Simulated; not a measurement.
Entries from a set of simulations; values are calculated unless marked as measured.

**Convergence of a linear-scaling basis for random alloy of the diamond Si-Ge line, x = 0.125 (64 atoms)**

The cell holds 64 atoms: 56 Si and 8 Ge. Its edges and angles: a = 11.011 Å, b = 11.011 Å, c = 11.011 Å, α = 90.0°, β = 90.0°, γ = 90.0°. It derives from Si (diamond Si-Ge) and Ge, repeated 2×2×2. diamond Si-Ge: 64 atoms, 8 of 64 Si sites given to Ge at random, cell and internal coordinates interpolated linearly between the end members (Vegard's rule); not relaxed, displaced by a Gaussian of 0.02 A. Lattice constants are starting values near those of PBE.

| Quantity | Value |
| --- | --- |
| method | Kohn-Sham DFT, PBE, PAW (set soft_2), plane waves (and 3 further levels or steps) |
| program | unnamed code |
| settings of one run | cutoff 420 eV, 1×1×1 k-mesh, fixed occupations, threads 4, repeats 1×1×1, PAW set soft 2 |
| cost | 11 runs, 35 min in all on 4 threads of Arm Neoverse N1, shared host (the runs of this entry) |
| notes | One k-point samples the zone, so gaps and level spacings can miss the band edges. The geometry was built by rule, was displaced at random and isn’t relaxed at this level: its force components are 0.37 eV/Å r.m.s. The host structure and its lattice constant were typed by rule, without a check against the phase diagram. |
| free energy per atom | -1093.0806 eV/atom |
| density | 2.679 g/cm³ |
| pressure | 0.5737 GPa |
| r.m.s. force component | 0.3669 eV/Å |
| spacing of highest filled and lowest empty level | 0.6335 eV |
| wall time of the 11 DFT runs | 35 min |

Against plane waves at 750 eV, the forces differ by 0.1 meV/Å (0.027 %) with support functions medium, and by 0.013 meV/Å in the closest run (support functions high). At 64 atoms the fastest of the runs at a preset level, support functions low, takes 3.9 times the time of plane waves, in 10 SCF cycles against 8.

[Hosts, paths, dates, database ids (printed as entryN), source tags and the programs' standing remarks are cut or masked in the printed files.]
